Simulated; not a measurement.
# O on Al(100), bridge start, 2x2 cell: photoemission fingerprints, part 2 of 4

What would XPS and UPS show for O on Al(100), bridge start, 2x2 cell?

DFT, PBE, plane-wave PAW, default files, scalar-relativistic.

So far, work function, upper face (eV): step 2 (the clean face) 4.27.

### 3. Relaxing the atoms

System of this step: Al20O. The cell holds 21 atoms: 1 O and 20 Al. Cell: a = 5.713 Å, b = 5.713 Å, c = 24.530 Å, α = 90.0°, β = 90.0°, γ = 90.0°. It derives from Al. How the cell was made: adsorbate; added: O; site: bridge; coverage 0.25 monolayer; cell: 2x2; on one face. Regions: ad, 1 atom (1 O); L1, 4 atoms (4 Al); L2, 4 atoms (4 Al); L3, 4 atoms (4 Al); rest, 8 atoms (8 Al). Vacuum lies along c.

The cut or typed positions aren't at rest, and spectra shift with geometry, so the relaxation comes first. 12 atoms are held to stand for the bulk. A dipole correction cancels the field between unlike faces.

input.yaml reads:

```yaml
crystal:
  lattice:
    - [5.713422792, 0.0, 0.0]
    - [0.0, 5.713422792, 0.0]
    - [0.0, 0.0, 24.53]
  atoms:
    - { symbol: O, position: [0.251758743, 0.0, 0.694251936] }
    - { symbol: Al, position: [0.0, 0.0, 0.635140644] }
    - { symbol: Al, position: [0.5, 0.0, 0.635140644] }
    - { symbol: Al, position: [0.0, 0.5, 0.635140644] }
    - { symbol: Al, position: [0.5, 0.5, 0.635140644] }
    - { symbol: Al, position: [0.25, 0.25, 0.552792499] }
    - { symbol: Al, position: [0.75, 0.25, 0.552792499] }
    - { symbol: Al, position: [0.25, 0.75, 0.552792499] }
    - { symbol: Al, position: [0.75, 0.75, 0.552792499] }
    - { symbol: Al, position: [0.0, 0.0, 0.470444354] }
    - { symbol: Al, position: [0.5, 0.0, 0.470444354] }
    - { symbol: Al, position: [0.0, 0.5, 0.470444354] }
    - { symbol: Al, position: [0.5, 0.5, 0.470444354] }
    - { symbol: Al, position: [0.25, 0.25, 0.388096209] }
    - { symbol: Al, position: [0.75, 0.25, 0.388096209] }
    - { symbol: Al, position: [0.25, 0.75, 0.388096209] }
    - { symbol: Al, position: [0.75, 0.75, 0.388096209] }
    - { symbol: Al, position: [0.0, 0.0, 0.305748064] }
    - { symbol: Al, position: [0.5, 0.0, 0.305748064] }
    - { symbol: Al, position: [0.0, 0.5, 0.305748064] }
    - { symbol: Al, position: [0.5, 0.5, 0.305748064] }
kpoints:
  mp_grid: { grid: [6, 6, 1] }
scf:
  occupations: { method: fermi_dirac, width: 0.05 }
  n_extra_bands: 16
hamiltonian:
  xc: pbe
  pseudopotentials: { kind: paw }
output:
  forces: true
  write_potential: true
  volumetric_format: []
efield:
  axis: 3
  dipole_correction: true
relax:
  f_tol: 0.03
  max_steps: 45
  constraints: [{ sites: [9, 10, 11, 12, 13, 14, 15, 16, 17, 18, 19, 20] }]
```

Run with:

```
dft run input.yaml --threads 4 --pin off --max-ram 12288MiB --backend cpu --events-out ev --progress --plain --runs-dir out
```

Numbers of over 12 decimals in the logs are rounded to 6 here.

The log of the run:

```text
[...]
Crystal: 21 atoms, lattice volume = 800.738 Å³
Basis set: ecut = 420 eV, 15661 PW (Γ), exchange–correlation on 80×80×360 points (8 copies of the dense FFT grid, shifted against one another)
Bands: 49, of which v1, the nominal top of the filled ones, is band 33 counted from 1 (32 counted from 0)
Symmetry: 2 space group operations
[...]
k-points: 16 of 36 (time reversal used)
[...]
SCF iter   1: F=—  HF=-11313.575283 eV  |F-HF|=—  |Δ(HF+E_count)|=         —  Δρ=3.02e-3  dr2=2.97e-1  ethr=1.77e-3  p=-0.261 e·Å  D=-5.90e-2 V/Å  ΔV_dip=1.45 eV  dr2_dipole=9.48e-2  V_vac-E_F(+/−)=5.63/4.19 eV  ⟨swp⟩=8.2  Hψ=4575  notcnv=0  defer=22
[...]
SCF iter   6: F=-11313.557081 eV  HF=-11313.557081 eV  |F-HF|=1.57e-7  |Δ(HF+E_count)|=   1.35e-6  Δρ=4.76e-6  dr2=2.88e-7  ethr=4.10e-9  p=-0.243 e·Å  D=-5.50e-2 V/Å  ΔV_dip=1.35 eV  dr2_dipole=1.69e-9  V_vac-E_F(+/−)=5.67/4.33 eV  ⟨swp⟩=11.7  Hψ=7195  notcnv=0
SCF 1 converged in 6 iterations: F = -11313.557081 eV  dr2 = 2.88e-7
[...]
relax step   1: F+E_penalty+E_count = -11313.55708108 eV  Δ(F+E_penalty+E_count) = +0.000e0 eV  max|allowed force component| = 3.864e0 eV/Å  Δτ_max = 0.0000 Å  (6 SCF iters, dr2 threshold 2.25e-5 eV, accepted)
[...]
SCF iter   4: F=-11314.225435 eV  HF=-11314.225433 eV  |F-HF|=2.04e-6  |Δ(HF+E_count)|=   2.72e-5  Δρ=6.91e-5  dr2=5.23e-5  ethr=1.52e-7  p=-0.175 e·Å  D=-3.95e-2 V/Å  ΔV_dip=0.97 eV  dr2_dipole=4.27e-6  V_vac-E_F(+/−)=5.29/4.32 eV  ⟨swp⟩=13.8  Hψ=8208  notcnv=0
SCF 2 converged in 4 iterations: F = -11314.225435 eV  dr2 = 5.23e-5
[...]
relax step   2: F+E_penalty+E_count = -11314.22543489 eV  Δ(F+E_penalty+E_count) = -6.684e-1 eV  max|allowed force component| = 2.533e0 eV/Å  Δτ_max = 0.1447 Å  (4 SCF iters, dr2 threshold 1.00e-4 eV, accepted)
[...]
SCF iter   4: F=-11314.515451 eV  HF=-11314.515462 eV  |F-HF|=1.06e-5  |Δ(HF+E_count)|=   7.12e-5  Δρ=8.13e-5  dr2=7.20e-5  ethr=1.52e-7  p=-0.150 e·Å  D=-3.38e-2 V/Å  ΔV_dip=0.83 eV  dr2_dipole=1.17e-5  V_vac-E_F(+/−)=5.16/4.33 eV  ⟨swp⟩=14.3  Hψ=8350  notcnv=0
SCF 3 converged in 4 iterations: F = -11314.515451 eV  dr2 = 7.20e-5
  Residual-converged pass: ⟨swp⟩=1.1  Hψ=849  notcnv=0  max |occ|·‖R‖ = 7.0e-9 eV (tolerance 1.0e-8 eV)  dr2=7.20e-5  dr2_onsite=9.77e-7  max |Δocc| = 2.4e-10
[...]
relax step   3: F+E_penalty+E_count = -11314.51545136 eV  Δ(F+E_penalty+E_count) = -2.900e-1 eV  max|allowed force component| = 1.478e0 eV/Å  Δτ_max = 0.2000 Å  (4 SCF iters, dr2 threshold 1.00e-4 eV, accepted)
[... from here on, the SCF cycles and remarks between the steps are left out ...]
relax step   4: F+E_penalty+E_count = -11314.61160993 eV  Δ(F+E_penalty+E_count) = -9.616e-2 eV  max|allowed force component| = 2.742e-1 eV/Å  Δτ_max = 0.2000 Å  (5 SCF iters, dr2 threshold 1.00e-4 eV, accepted)
relax step   5: F+E_penalty+E_count = -11314.63506611 eV  Δ(F+E_penalty+E_count) = -2.346e-2 eV  max|allowed force component| = 9.234e-2 eV/Å  Δτ_max = 0.1978 Å  (6 SCF iters, dr2 threshold 4.70e-6 eV, accepted)
relax step   6: F+E_penalty+E_count = -11314.66683878 eV  Δ(F+E_penalty+E_count) = -3.177e-2 eV  max|allowed force component| = 2.427e-1 eV/Å  Δτ_max = 0.1955 Å  (7 SCF iters, accepted)
relax step   7: F+E_penalty+E_count = -11314.71253237 eV  Δ(F+E_penalty+E_count) = -4.569e-2 eV  max|allowed force component| = 3.353e-1 eV/Å  Δτ_max = 0.1985 Å  (6 SCF iters, dr2 threshold 6.68e-6 eV, accepted)
relax step   8: F+E_penalty+E_count = -11314.75904876 eV  Δ(F+E_penalty+E_count) = -4.652e-2 eV  max|allowed force component| = 3.393e-1 eV/Å  Δτ_max = 0.1948 Å  (5 SCF iters, dr2 threshold 1.00e-4 eV, accepted)
relax step   9: F+E_penalty+E_count = -11314.79573482 eV  Δ(F+E_penalty+E_count) = -3.669e-2 eV  max|allowed force component| = 1.767e-1 eV/Å  Δτ_max = 0.1927 Å  (5 SCF iters, dr2 threshold 1.00e-4 eV, accepted)
relax step  10: F+E_penalty+E_count = -11314.82164281 eV  Δ(F+E_penalty+E_count) = -2.591e-2 eV  max|allowed force component| = 8.807e-2 eV/Å  Δτ_max = 0.1934 Å  (5 SCF iters, dr2 threshold 8.47e-6 eV, accepted)
relax step  11: F+E_penalty+E_count = -11314.83374141 eV  Δ(F+E_penalty+E_count) = -1.210e-2 eV  max|allowed force component| = 1.637e-1 eV/Å  Δτ_max = 0.1958 Å  (6 SCF iters, dr2 threshold 1.93e-6 eV, accepted)
relax step  12: F+E_penalty+E_count = -11314.84120342 eV  Δ(F+E_penalty+E_count) = -7.462e-3 eV  max|allowed force component| = 2.353e-2 eV/Å  Δτ_max = 0.0598 Å  (5 SCF iters, dr2 threshold 6.65e-6 eV, accepted)
relax step  13: F+E_penalty+E_count = -11314.84120372 eV  Δ(F+E_penalty+E_count) = -3.021e-7 eV  max|allowed force component| = 2.339e-2 eV/Å  Δτ_max = 0.0000 Å  (3 SCF iters, accepted)
SCF iter   1: F=—  HF=-11314.844517 eV  |F-HF|=—  |Δ(HF+E_count)|=         —  Δρ=1.16e-3  dr2=1.23e-2  ethr=8.79e-5  p=-0.054 e·Å  D=-1.22e-2 V/Å  ΔV_dip=0.30 eV  dr2_dipole=6.30e-5  V_vac-E_F(+/−)=4.65/4.35 eV  ⟨swp⟩=3.9  Hψ=1940  notcnv=0  defer=60
[...]
SCF iter   6: F=-11314.841633 eV  HF=-11314.841633 eV  |F-HF|=1.99e-8  |Δ(HF+E_count)|=   8.03e-8  Δρ=1.84e-6  dr2=2.90e-8  ethr=1.52e-10  p=-0.054 e·Å  D=-1.21e-2 V/Å  ΔV_dip=0.30 eV  dr2_dipole=1.01e-9  V_vac-E_F(+/−)=4.65/4.35 eV  ⟨swp⟩=12.3  Hψ=6298  notcnv=0
SCF 14 converged in 6 iterations: F = -11314.841633 eV  dr2 = 2.90e-8
relax step  14: F+E_penalty+E_count = -11314.84163308 eV  Δ(F+E_penalty+E_count) = -4.294e-4 eV  max|allowed force component| = 2.095e-2 eV/Å  Δτ_max = 0.0419 Å  (6 SCF iters, accepted)
NSCF: frozen V_eff on 16 k-points
[...]
WARN: The output density's exchange-correlation potential varies sharply where the density is thin. Do not read a vacuum level from v_tot or v_xc, or from such a field of the output density. On a cell that repeats whose density bears no net charge and no dipole along the vacuum's axis use v_es (v_loc + v_h of the components); under efield.dipole_correction with no amplitude use v_es + v_field, which holds any externa [...]
SCF converged after 6 iterations
Free energy (F): -11314.841633 eV
[...]
Internal energy: -11314.761162 eV  (E = F + TS)
E sigma→0 (E₀):  -11314.801397 eV
Entropy (-TS):   -0.080471 eV (-3.832 meV/atom)
Fermi energy:    0.761000 eV
Dipole field:    D = -0.012084 V/Å  (p = -0.053474 e·Å, saw-weighted, corrected)
Work function:   Φ+ = 4.6481 eV   Φ− = 4.3516 eV
[...]
--- Forces (eV/Å), atoms counted from 1 ---
  atom   1  O     -0.01128394     0.00000000    -0.01152281
  atom   2  Al     0.02095058     0.00000000     0.00505147
  atom   3  Al    -0.01240498     0.00000000     0.01113763
  atom   4  Al     0.00377953     0.00000000    -0.00376835
  atom   5  Al     0.00212600     0.00000000     0.00098913
  atom   6  Al    -0.00165697     0.00334047    -0.00401649
  atom   7  Al     0.00204005    -0.00035909    -0.00068305
  atom   8  Al    -0.00165697    -0.00334047    -0.00401649
  atom   9  Al     0.00204005     0.00035909    -0.00068305
  atom  10  Al    -0.00051230     0.00000000    -0.03747792
  atom  11  Al    -0.00189025     0.00000000    -0.03720334
  atom  12  Al     0.00150294     0.00000000     0.01039913
  atom  13  Al    -0.00320008     0.00000000     0.02451104
  atom  14  Al    -0.00693482    -0.02656253     0.14422351
  atom  15  Al     0.00668281    -0.02649326     0.14411270
  atom  16  Al    -0.00693482     0.02656253     0.14422351
  atom  17  Al     0.00668281     0.02649326     0.14411270
  atom  18  Al     0.00030531     0.00000000    -0.13087016
  atom  19  Al     0.00006951     0.00000000    -0.11759661
  atom  20  Al     0.00020768     0.00000000    -0.15626567
  atom  21  Al     0.00003395     0.00000000    -0.12458071
  max |Σ_I F_I| component: 7.62e-5 eV/Å
--- Band table (eV; the first three rows and the last of 16) ---
  k-point 0: bands = [... 29 lower, -0.5354, -0.4193, -0.2892, 0.5177, 0.5961, 0.6739, 0.8961, 0.9775, ... 12 higher]
  k-point 1: bands = [... 29 lower, -0.1860, -0.1805, 0.3884, 0.5517, 0.6161, 0.7102, 1.3864, 1.3883, ... 12 higher]
  k-point 2: bands = [... 29 lower, -0.4675, -0.0796, 0.4197, 0.5931, 0.7962, 1.3172, 1.8653, 2.0315, ... 12 higher]
  k-point 15: bands = [... 29 lower, 0.7385, 1.0336, 1.3018, 1.3720, 1.3867, 1.4898, 1.6989, 1.7797, ... 12 higher]
--- Relaxed structure (14 steps of the walk, 14 accepted, 0 SCFs on fresh bases) ---
  F+E_penalty+E_count = -11314.84163308 eV   max|allowed force component| = 2.095e-2 eV/Å
  atoms:
    - { symbol: O, position: [0.500403, 0.0, 0.686403] }
    - { symbol: Al, position: [0.232403, 0.0, 0.652079] }
    - { symbol: Al, position: [0.767917, 0.0, 0.651906] }
    - { symbol: Al, position: [-0.000763476, 0.5, 0.637611] }
    - { symbol: Al, position: [0.499325, 0.5, 0.634840] }
    - { symbol: Al, position: [0.250087, 0.245556, 0.553191] }
    - { symbol: Al, position: [0.749465, 0.245720, 0.553121] }
    - { symbol: Al, position: [0.250087, 0.754444, 0.553191] }
    - { symbol: Al, position: [0.749465, 0.754280, 0.553121] }
    - { symbol: Al, position: [0.0, 0.0, 0.470444] }
    - { symbol: Al, position: [0.5, 0.0, 0.470444] }
    - { symbol: Al, position: [0.0, 0.5, 0.470444] }
    - { symbol: Al, position: [0.5, 0.5, 0.470444] }
    - { symbol: Al, position: [0.25, 0.25, 0.388096209] }
    - { symbol: Al, position: [0.750000, 0.25, 0.388096209] }
    - { symbol: Al, position: [0.25, 0.750000, 0.388096209] }
    - { symbol: Al, position: [0.750000, 0.750000, 0.388096209] }
    - { symbol: Al, position: [0.0, 0.0, 0.305748064] }
    - { symbol: Al, position: [0.5, 0.0, 0.305748064] }
    - { symbol: Al, position: [0.0, 0.5, 0.305748064] }
    - { symbol: Al, position: [0.5, 0.5, 0.305748064] }
```

It took 2.9 min on 4 threads of Arm Neoverse V1, shared host; peak memory 1.4 GiB; 11 min of CPU time.

The steps of the relaxation:

| step | energy less that of the first step (eV) | largest force component (eV/Å) |
| --- | --- | --- |
| 1 | 0.0000 | 3.8641 |
| 2 | -0.6684 | 2.5330 |
| 3 | -0.9584 | 1.4784 |
| 4 | -1.0545 | 0.2742 |
| 5 | -1.0780 | 0.0923 |
| 6 | -1.1098 | 0.2427 |
| 7 | -1.1555 | 0.3353 |
| 8 | -1.2020 | 0.3393 |
| 9 | -1.2387 | 0.1767 |
| 10 | -1.2646 | 0.0881 |
| 11 | -1.2767 | 0.1637 |
| 12 | -1.2841 | 0.0235 |
| 13 | -1.2841 | 0.0234 |
| 14 | -1.2846 | 0.0210 |

Forces are held to the 2 operations that the run works with; a distortion that breaks them can't arise in this run.

The atoms that moved most (Å):

| atom | dx | dy | dz | length |
| --- | --- | --- | --- | --- |
| Al3 | 1.531 | 0.000 | 0.411 | 1.585 |
| O1 | 1.421 | 0.000 | -0.193 | 1.434 |
| Al2 | 1.328 | 0.000 | 0.415 | 1.391 |
| Al4 | -0.004 | 0.000 | 0.061 | 0.061 |
| Al8 | 0.000 | 0.025 | 0.010 | 0.027 |
| Al6 | 0.000 | -0.025 | 0.010 | 0.027 |
| Al9 | -0.003 | 0.024 | 0.008 | 0.026 |
| Al7 | -0.003 | -0.024 | 0.008 | 0.026 |

This step gave:

* free energy: -11314.8416 eV
* energy at zero smearing: -11314.8014 eV
* smearing term TS: 0.08047 eV
* Fermi energy: 0.7610 eV
* symmetry operations: 2
* work function, upper face: 4.648 eV
* work function, lower face: 4.351 eV

The relaxation ends 61 meV an atom lower, with a largest force component of 0.021 eV/Å on the free atoms. For the work function, upper face, step 2 gave 4.27 eV; this run, with 21 atoms, gives 4.65 eV (+9 %).

(Continued in part 3 of 4.)

[Logs are printed without paths, hosts, clocks, repeated set-up lines and the standing remarks that a program may print on its own settings, such as how far it seeks lower states.]

[Hosts, paths, dates, database ids (printed as entryN), source tags and the programs' standing remarks are cut or masked in the printed files.]

[Maps of the electrostatic potential energy from the program leave out the sawtooth potential of an applied field or a dipole correction, so their vacuum need not be flat; work functions include it.]
